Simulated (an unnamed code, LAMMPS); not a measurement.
# As in place of Si at several sites of rapidly quenched Si57Al14Cu29 (at. %) (111 atoms), part 2 of 4

Aim: make As in place of Si at several sites of rapidly quenched Si57Al14Cu29 (at. %) (111 atoms), relax each, and compare their energies.

unnamed code; Kohn-Sham DFT, PBE, PAW (set soft_1), plane waves.

The cell: 63 Si, 16 Al and 32 Cu. The quench rate of 10 K/ps is orders of magnitude faster than experiment. The network of bonds at the start is that of the classical potential that made the cell. Only the Γ point is sampled, in a cell whose shortest periodic width is 12 Å.

So far. Step 2 (Single point at the start): The r.m.s. force at the start is 0.71 eV/Å.

## (3) Relaxation

With the cell held, the atoms are moved downhill towards a nearby minimum.

The input, input.yaml:

```yaml
crystal:
  lattice:
    - [12.23044, 0.0, 0.0]
    - [0.0, 12.23044, 0.0]
    - [0.0, 0.0, 12.23044]
  atoms:
    [... the 111 atom lines of step 2 ...]
kpoints:
  mp_grid: { grid: [1, 1, 1] }
hamiltonian:
  xc: pbe
  pseudopotentials: { kind: paw, paw: { folder: soft_1 } }
scf:
  occupations: { method: fermi_dirac, width: 0.05 }
output:
  forces: true
relax:
  f_tol: 0.05
  max_steps: 120
```

On the command line:

```
$ dft run input.yaml --threads 8 --pin off --max-ram 15872MiB --backend cpu --events-out ev --progress --plain --runs-dir out
```

Numbers of over 12 decimals in the logs are rounded to 6 here.

The program printed:

```text
[...]
Crystal: 111 atoms, lattice volume = 1829.474 Å³
Basis set: ecut = 420 eV, 35729 PW (Γ), exchange–correlation on 180×180×180 points (8 copies of the dense FFT grid, shifted against one another)
Bands: 565, of which v1, the nominal top of the filled ones, is band 454 counted from 1 (453 counted from 0)
Symmetry: 1 space group operations
[...]
k-points: 1
[...]
SCF iter   1: F=—  HF=-260724.595404 eV  |F-HF|=—  |Δ(HF+E_count)|=         —  Δρ=3.13e-1  dr2=1.94e3  ethr=3.10e-3  ⟨swp⟩=7.0  Hψ=2269  notcnv=0  defer=37
[...]
SCF iter  13: F=-260617.507013 eV  HF=-260617.507020 eV  |F-HF|=7.89e-6  |Δ(HF+E_count)|=   1.43e-5  Δρ=2.31e-5  dr2=1.54e-5  ethr=6.88e-9  ⟨swp⟩=3.0  Hψ=1480  notcnv=0
SCF 1 converged in 13 iterations: F = -260617.507013 eV  dr2 = 1.54e-5
[...]
relax step   1: F+E_penalty+E_count = -260617.50701256 eV  Δ(F+E_penalty+E_count) = +0.000e0 eV  max|allowed force component| = 4.234e0 eV/Å  Δτ_max = 0.0000 Å  (13 SCF iters, dr2 threshold 6.25e-5 eV, accepted)
[...]
relax step   2: F+E_penalty+E_count = -260624.05639590 eV  Δ(F+E_penalty+E_count) = -6.549e0 eV  max|allowed force component| = 1.547e0 eV/Å  Δτ_max = 0.1992 Å  (7 SCF iters, dr2 threshold 1.00e-4 eV, accepted)
[...]
relax step   3: F+E_penalty+E_count = -260628.38190321 eV  Δ(F+E_penalty+E_count) = -4.326e0 eV  max|allowed force component| = 7.146e-1 eV/Å  Δτ_max = 0.1949 Å  (7 SCF iters, dr2 threshold 1.00e-4 eV, accepted)
relax step   4: F+E_penalty+E_count = -260630.16119991 eV  Δ(F+E_penalty+E_count) = -1.779e0 eV  max|allowed force component| = 4.839e-1 eV/Å  Δτ_max = 0.1989 Å  (8 SCF iters, dr2 threshold 6.82e-5 eV, accepted)
relax step   5: F+E_penalty+E_count = -260631.57250399 eV  Δ(F+E_penalty+E_count) = -1.411e0 eV  max|allowed force component| = 4.407e-1 eV/Å  Δτ_max = 0.2000 Å  (8 SCF iters, dr2 threshold 5.00e-5 eV, accepted)
relax step   6: F+E_penalty+E_count = -260632.87190214 eV  Δ(F+E_penalty+E_count) = -1.299e0 eV  max|allowed force component| = 3.889e-1 eV/Å  Δτ_max = 0.1949 Å  (7 SCF iters, dr2 threshold 8.91e-5 eV, accepted)
relax step   7: F+E_penalty+E_count = -260633.84558068 eV  Δ(F+E_penalty+E_count) = -9.737e-1 eV  max|allowed force component| = 3.422e-1 eV/Å  Δτ_max = 0.1917 Å  (6 SCF iters, dr2 threshold 1.00e-4 eV, accepted)
relax step   8: F+E_penalty+E_count = -260634.70479584 eV  Δ(F+E_penalty+E_count) = -8.592e-1 eV  max|allowed force component| = 2.976e-1 eV/Å  Δτ_max = 0.1950 Å  (6 SCF iters, dr2 threshold 9.06e-5 eV, accepted)
relax step   9: F+E_penalty+E_count = -260635.52817797 eV  Δ(F+E_penalty+E_count) = -8.234e-1 eV  max|allowed force component| = 3.841e-1 eV/Å  Δτ_max = 0.1914 Å  (7 SCF iters, dr2 threshold 6.70e-5 eV, accepted)
relax step  10: F+E_penalty+E_count = -260636.17647996 eV  Δ(F+E_penalty+E_count) = -6.483e-1 eV  max|allowed force component| = 4.438e-1 eV/Å  Δτ_max = 0.1952 Å  (7 SCF iters, dr2 threshold 1.00e-4 eV, accepted)
relax step  11: F+E_penalty+E_count = -260636.75824517 eV  Δ(F+E_penalty+E_count) = -5.818e-1 eV  max|allowed force component| = 2.544e-1 eV/Å  Δτ_max = 0.1951 Å  (7 SCF iters, dr2 threshold 1.00e-4 eV, accepted)
relax step  12: F+E_penalty+E_count = -260637.33141739 eV  Δ(F+E_penalty+E_count) = -5.732e-1 eV  max|allowed force component| = 1.831e-1 eV/Å  Δτ_max = 0.1909 Å  (8 SCF iters, dr2 threshold 2.13e-5 eV, accepted)
relax step  13: F+E_penalty+E_count = -260637.84709662 eV  Δ(F+E_penalty+E_count) = -5.157e-1 eV  max|allowed force component| = 3.260e-1 eV/Å  Δτ_max = 0.1926 Å  (8 SCF iters, dr2 threshold 1.10e-5 eV, accepted)
relax step  14: F+E_penalty+E_count = -260638.32942139 eV  Δ(F+E_penalty+E_count) = -4.823e-1 eV  max|allowed force component| = 2.398e-1 eV/Å  Δτ_max = 0.1922 Å  (7 SCF iters, dr2 threshold 5.51e-5 eV, accepted)
relax step  15: F+E_penalty+E_count = -260638.73223686 eV  Δ(F+E_penalty+E_count) = -4.028e-1 eV  max|allowed force component| = 2.239e-1 eV/Å  Δτ_max = 0.1903 Å  (7 SCF iters, dr2 threshold 3.11e-5 eV, accepted)
relax step  16: F+E_penalty+E_count = -260639.10347295 eV  Δ(F+E_penalty+E_count) = -3.712e-1 eV  max|allowed force component| = 2.377e-1 eV/Å  Δτ_max = 0.1947 Å  (7 SCF iters, dr2 threshold 2.71e-5 eV, accepted)
relax step  17: F+E_penalty+E_count = -260639.38618676 eV  Δ(F+E_penalty+E_count) = -2.827e-1 eV  max|allowed force component| = 3.264e-1 eV/Å  Δτ_max = 0.1954 Å  (8 SCF iters, dr2 threshold 4.93e-5 eV, accepted)
relax step  18: F+E_penalty+E_count = -260639.59919949 eV  Δ(F+E_penalty+E_count) = -2.130e-1 eV  max|allowed force component| = 2.156e-1 eV/Å  Δτ_max = 0.1918 Å  (7 SCF iters, dr2 threshold 1.00e-4 eV, accepted)
relax step  19: F+E_penalty+E_count = -260639.76356629 eV  Δ(F+E_penalty+E_count) = -1.644e-1 eV  max|allowed force component| = 2.140e-1 eV/Å  Δτ_max = 0.1293 Å  (8 SCF iters, dr2 threshold 2.03e-5 eV, accepted)
relax step  20: F+E_penalty+E_count = -260639.90409864 eV  Δ(F+E_penalty+E_count) = -1.405e-1 eV  max|allowed force component| = 1.501e-1 eV/Å  Δτ_max = 0.1711 Å  (8 SCF iters, dr2 threshold 2.00e-5 eV, accepted)
relax step  21: F+E_penalty+E_count = -260640.00961941 eV  Δ(F+E_penalty+E_count) = -1.055e-1 eV  max|allowed force component| = 1.207e-1 eV/Å  Δτ_max = 0.0908 Å  (8 SCF iters, dr2 threshold 1.11e-5 eV, accepted)
relax step  22: F+E_penalty+E_count = -260640.11314092 eV  Δ(F+E_penalty+E_count) = -1.035e-1 eV  max|allowed force component| = 1.402e-1 eV/Å  Δτ_max = 0.1708 Å  (9 SCF iters, dr2 threshold 7.16e-6 eV, accepted)
relax step  23: F+E_penalty+E_count = -260640.18133624 eV  Δ(F+E_penalty+E_count) = -6.820e-2 eV  max|allowed force component| = 1.310e-1 eV/Å  Δτ_max = 0.0966 Å  (8 SCF iters, dr2 threshold 1.27e-5 eV, accepted)
relax step  24: F+E_penalty+E_count = -260640.23394743 eV  Δ(F+E_penalty+E_count) = -5.261e-2 eV  max|allowed force component| = 6.083e-2 eV/Å  Δτ_max = 0.0844 Å  (7 SCF iters, dr2 threshold 1.50e-5 eV, accepted)
relax step  25: F+E_penalty+E_count = -260640.25959030 eV  Δ(F+E_penalty+E_count) = -2.564e-2 eV  max|allowed force component| = 7.169e-2 eV/Å  Δτ_max = 0.0889 Å  (9 SCF iters, accepted)
[...]
relax step  26: F+E_penalty+E_count = -260640.27973082 eV  Δ(F+E_penalty+E_count) = -2.014e-2 eV  max|allowed force component| = 4.549e-2 eV/Å  Δτ_max = 0.0539 Å  (9 SCF iters, accepted)
SCF converged after 9 iterations
Free energy (F): -260640.279731 eV
[...]
Internal energy: -260640.140827 eV  (E = F + TS)
E sigma→0 (E₀):  -260640.210279 eV
Entropy (-TS):   -0.138904 eV (-1.251 meV/atom)
Fermi energy:    9.149179 eV
[...]
--- Forces (eV/Å), atoms counted from 1 ---
  atom   1  Si     0.02024092     0.00291066    -0.01104659
  atom   2  Si    -0.03358127     0.00810340    -0.00234789
  atom   3  Si    -0.00334093     0.01500998     0.03157619
  atom   4  Si    -0.01394144     0.00721847    -0.00612295
  atom   5  Si     0.00025414    -0.00592708    -0.00907557
  atom   6  Si     0.01389402    -0.00625605     0.01020891
  atom   7  Si     0.00665325     0.01172015    -0.00566533
  atom   8  Si    -0.00735458     0.00873675    -0.01386500
  atom   9  Si     0.00937774     0.00418464     0.00554197
  atom  10  Si     0.00670040     0.00584346    -0.00998037
  atom  11  Si    -0.01856642    -0.00506417     0.00178689
  atom  12  Si     0.00394216    -0.00729622     0.01473245
  atom  13  Si     0.01595933    -0.01737316    -0.00309880
  atom  14  Si     0.01774111    -0.01801988     0.01011853
[...]
atom 110  Cu    -0.00998750     0.00665739    -0.00991498
  atom 111  Cu    -0.01937440    -0.02384387    -0.01149446
  max |Σ_I F_I| component: 1.82e-5 eV/Å
--- Relaxed structure (26 steps of the walk, 26 accepted, 0 SCFs on fresh bases) ---
  F+E_penalty+E_count = -260640.27973082 eV   max|allowed force component| = 4.549e-2 eV/Å
  atoms:
    - { symbol: Si, position: [0.348232, 0.986805, 0.216203] }
    - { symbol: Si, position: [0.383626, 0.169954, 0.564775] }
    - { symbol: Si, position: [0.603706, 0.467085, 0.013731] }
    - { symbol: Si, position: [0.253048, 0.306261, 0.872699] }
[...]
- { symbol: Cu, position: [0.280996, 0.887562, 0.706092] }
```

It took 5.1 min on 8 threads of Intel Xeon Platinum 8223CL at 3.00GHz (Skylake/Cascade Lake), shared host; peak memory 3 GiB; 36 min of CPU time.

The relaxation converged after 26 steps, 22.8 eV below its start, with a largest force component of 0.045 eV/Å.

## (4) Single point at the relaxed geometry

One more single point at the end of the walk gives the fuller output and checks the residual forces.

The input, input.yaml:

```yaml
crystal:
  lattice:
    - [12.23044, 0.0, 0.0]
    - [0.0, 12.23044, 0.0]
    - [0.0, 0.0, 12.23044]
  atoms:
    - { symbol: Si, position: [0.34823, 0.98681, 0.2162] }
    - { symbol: Si, position: [0.38363, 0.16995, 0.56477] }
    - { symbol: Si, position: [0.60371, 0.46709, 0.01373] }
    - { symbol: Si, position: [0.25305, 0.30626, 0.8727] }
    - { symbol: Si, position: [0.85719, 0.3355, 0.17844] }
    - { symbol: Si, position: [0.76712, 0.56885, 0.91934] }
    [... 99 atom lines left out ...]
    - { symbol: Cu, position: [0.58895, 0.54093, 0.82469] }
    - { symbol: Cu, position: [0.73598, 0.56407, 0.1257] }
    - { symbol: Cu, position: [0.22691, 0.18225, 0.06637] }
    - { symbol: Cu, position: [0.78551, 0.50172, 0.72306] }
    - { symbol: Cu, position: [0.86672, 0.08093, 0.9981] }
    - { symbol: Cu, position: [0.281, 0.88756, 0.70609] }
kpoints:
  mp_grid: { grid: [1, 1, 1] }
hamiltonian:
  xc: pbe
  pseudopotentials: { kind: paw, paw: { folder: soft_1 } }
scf:
  occupations: { method: fermi_dirac, width: 0.05 }
output:
  forces: true
  stress: true
  populations: intrinsic
  dos:
    method: { smearing: { sigma: 0.1 } }
    de: 0.1
    projected: { site_lists: { Al: [Al], Cu: [Cu], Si: [Si] } }
  eigenvalues: true
  write_density: true
  write_potential: true
  volumetric_format: npy
  elf: true
```

The program printed:

```text
[...]
Crystal: 111 atoms, lattice volume = 1829.474 Å³
Basis set: ecut = 420 eV, 35729 PW (Γ), exchange–correlation on 180×180×180 points (8 copies of the dense FFT grid, shifted against one another)
Bands: 565, of which v1, the nominal top of the filled ones, is band 454 counted from 1 (453 counted from 0)
Symmetry: 1 space group operations
[...]
k-points: 1
[...]
SCF iter   1: F=—  HF=-260739.761137 eV  |F-HF|=—  |Δ(HF+E_count)|=         —  Δρ=3.01e-1  dr2=1.57e3  ethr=3.10e-3  ⟨swp⟩=6.0  Hψ=2304  notcnv=0  defer=33
[...]
SCF iter  18: F=-260640.279725 eV  HF=-260640.279725 eV  |F-HF|=2.83e-8  |Δ(HF+E_count)|=   1.88e-8  Δρ=1.11e-6  dr2=5.40e-8  ethr=1.10e-11  ⟨swp⟩=16.0  Hψ=4429  notcnv=0
SCF 1 converged in 18 iterations: F = -260640.279725 eV  dr2 = 5.40e-8
[...]
SCF converged after 18 iterations
Free energy (F): -260640.279725 eV
[...]
Internal energy: -260640.140816 eV  (E = F + TS)
E sigma→0 (E₀):  -260640.210270 eV
Entropy (-TS):   -0.138909 eV (-1.251 meV/atom)
Fermi energy:    9.149188 eV
[...]
--- Forces (eV/Å), atoms counted from 1 ---
  atom   1  Si     0.02026450     0.00276954    -0.01098552
  atom   2  Si    -0.03413491     0.00863910    -0.00186496
  atom   3  Si    -0.00377348     0.01453636     0.03151559
  atom   4  Si    -0.01412482     0.00725250    -0.00620254
  atom   5  Si     0.00029152    -0.00597364    -0.00892582
  atom   6  Si     0.01398071    -0.00573322     0.00981989
  atom   7  Si     0.00642618     0.01128151    -0.00530602
  atom   8  Si    -0.00784847     0.00902925    -0.01376086
  atom   9  Si     0.00944724     0.00411249     0.00526186
  atom  10  Si     0.00649988     0.00569645    -0.00990765
  atom  11  Si    -0.01897216    -0.00531352     0.00159226
  atom  12  Si     0.00392394    -0.00716093     0.01495879
  atom  13  Si     0.01584048    -0.01765532    -0.00308530
  atom  14  Si     0.01697976    -0.01782359     0.00995585
[...]
atom 110  Cu    -0.00994610     0.00657329    -0.01018252
  atom 111  Cu    -0.01967641    -0.02367174    -0.01129814
  max |Σ_I F_I| component: 3.87e-5 eV/Å
--- Stress (GPa, compression-positive) ---
       -2.324805       0.164788       0.456035
        0.164788      -3.197460      -0.056446
        0.456035      -0.056446      -4.002686
  P = ⅓ Tr σ = -3.1750 GPa (-31.750 kbar)
--- Band table (eV) ---
[...]
--- intrinsic populations: 111 sites ---
  site symbol       q [e]
     0     Si      4.3284
     1     Si      4.5851
     2     Si      4.4840
[...]
110     Cu     18.4613
  spilling = 0.000000 (of n_electrons = 908.000000)
```

The job ended after 33 s (8 threads; peak memory 3.1 GiB).

Read from the output:

```yaml
free_energy: -260640.2797 eV
free_energy_per_atom: -2348.1106 eV/atom
scf_cycles: 18
pressure: -3.175 GPa
r_m_s_force_component: 0.01316 eV/Å
longest_force: 0.05271 eV/Å
fermi_energy: 9.149 eV
levels_partly_filled_by_over_2_per_cent: 3
```

(Continued in part 3 of 4.)

[Logs are printed without paths, hosts, clocks, repeated set-up lines and the standing remarks that a program may print on its own settings, such as how far it seeks lower states.]

[Hosts, paths, dates, database ids (printed as entryN), source tags and the programs' standing remarks are cut or masked in the printed files.]
